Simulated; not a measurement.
Ir wire along [100], 4 atoms a period, Al and Al in place of neighbours Ir and Ir: transmission against energy.

Computed with an electronic-structure code: DFT PBE, plane waves, PAW; transmission of a junction in a wire. Run with cutoff 350 eV, 1×1×4 k-mesh, Fermi-Dirac occupations, smearing width 0.05 eV, collinear spin, defect Al and Al in place of neighbours Ir and Ir, PAW set soft 2, starting moments on Ir, summing to 22.14 μB. The run is spin-polarised, with a total moment of 28.43 μB a cell (absolute 29.61). The program's warnings: cutoff below recommended and xc potential rough in thin density. The program calls the step of the lead's Hamiltonian too large. The largest term of its error estimate for the conductance is 33 %. Spin-orbit coupling is left out.

Table of transmission by energy, zero at the Fermi level:

| energy (eV) | spin up | spin down |
| --- | --- | --- |
| -1.26 | 1.03 | 2.26 |
| -1.16 | 0.816 | 1.78 |
| -1.01 | 1.21 | 1.51 |
| -0.91 | 0.998 | 0.817 |
| -0.77 | 1.91 | 0.793 |
| -0.73 | 2.17 | 0.427 |
| -0.67 | 0.912 | 0.00175 |
| -0.59 | 2.26 | 0.812 |
| -0.53 | 0.881 | 1.06 |
| -0.42 | 1.72 | 1.41 |
| -0.32 | 1.92 | 0.971 |
| -0.21 | 2.02 | 1.35 |
| -0.17 | 1.01 | 1.56 |
| -0.07 | 1.38 | 0.337 |
| 0.00 | 1.59 | 0.523 |
| 0.07 | 1.80 | 0.454 |
| 0.17 | 2.01 | 1.40 |
| 0.32 | 2.15 | 1.96 |
| 0.42 | 1.31 | 0.180 |
| 0.53 | 1.14 | 0.312 |
| 0.67 | 1.20 | 1.04 |
| 0.77 | 1.26 | 1.28 |
| 0.91 | 1.36 | 1.47 |
| 1.01 | 1.48 | 1.28 |
| 1.16 | 1.52 | 1.45 |
| 1.26 | 2.15 | 1.82 |

Q: Read off the main features.

Each channel passes at most one electron wave, so a value between whole numbers means that at least one channel is partly reflected. At the Fermi level the transmission is 1.59 (spin up) and 0.523 (spin down).

Measured cost: 10 min on 4 threads of Arm Neoverse V1, shared host (SCF, transmission and DOS, PBE, spin-polarised, AlIr13, 28 atoms, k-mesh 1×1×4, cutoff 350 eV).

[Hosts, paths, dates, database ids (printed as entryN), source tags and the programs' standing remarks are cut or masked in the printed files.]
